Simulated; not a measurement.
Rows from a G0W0 calculation on GeS (puckered layers in the stacking of the orthorhombic crystal) (G0W0 on PBE, plane waves, PAW; 6×6×1 mesh, 1203 empty bands, screening to 90 eV), in eV. Spin-orbit coupling is left out.

| row | k | band | start | Σx | Σc at the solution | Vxc |
| --- | --- | --- | --- | --- | --- | --- |
| A | (0.333, 0.000, 0.000) | v1 | -4.979 | -16.932 | 1.098 | -15.416 |
| B | (0.333, 0.000, 0.000) | c2 | -2.813 | -8.574 | -3.521 | -12.437 |
| C | Γ | c1 | -3.424 | -7.233 | -3.242 | -10.744 |
| D | Γ | v1 | -4.946 | -17.206 | 1.339 | -15.412 |
| E | Γ | c2 | -2.346 | -7.355 | -3.607 | -11.285 |
| F | (0.333, 0.000, 0.000) | c1 | -3.088 | -8.911 | -3.509 | -12.780 |

**Question.** Give the quasiparticle energies and the shift of each level.

The quasiparticle equation reads E = start + Σx + Σc(E) − Vxc.

| row | E (eV) | shift (eV) |
| --- | --- | --- |
| A | -5.398 | −0.418 |
| B | -2.471 | +0.343 |
| C | -3.155 | +0.269 |
| D | -5.401 | −0.455 |
| E | -2.023 | +0.323 |
| F | -2.728 | +0.360 |

The gap over the computed points goes from 1.52 eV to 2.24 eV.

Limits: not at the basis limit; coarse mesh for a sheet; no spin-orbit coupling.

Cost of the run (G0W0, PBE, GeS, 8 atoms, k-mesh 6×6×1, cutoff 420 eV, 1203 empty bands, screening cutoff 90 eV, contour deformation): 3.1 min of wall time on 1 × NVIDIA H100 80GB HBM3 (shared by up to 6 runs) with 3 threads of AMD EPYC 7R13 (Zen 3), shared host.

[Runs of the session that timed out or met a known fault of the program may be left out.]

[Cells called generated may have been cut or substituted from an entry of the Crystallography Open Database or the Materials Project.]

[Hosts, paths, dates, database ids (printed as entryN), source tags and the programs' standing remarks are cut or masked in the printed files.]
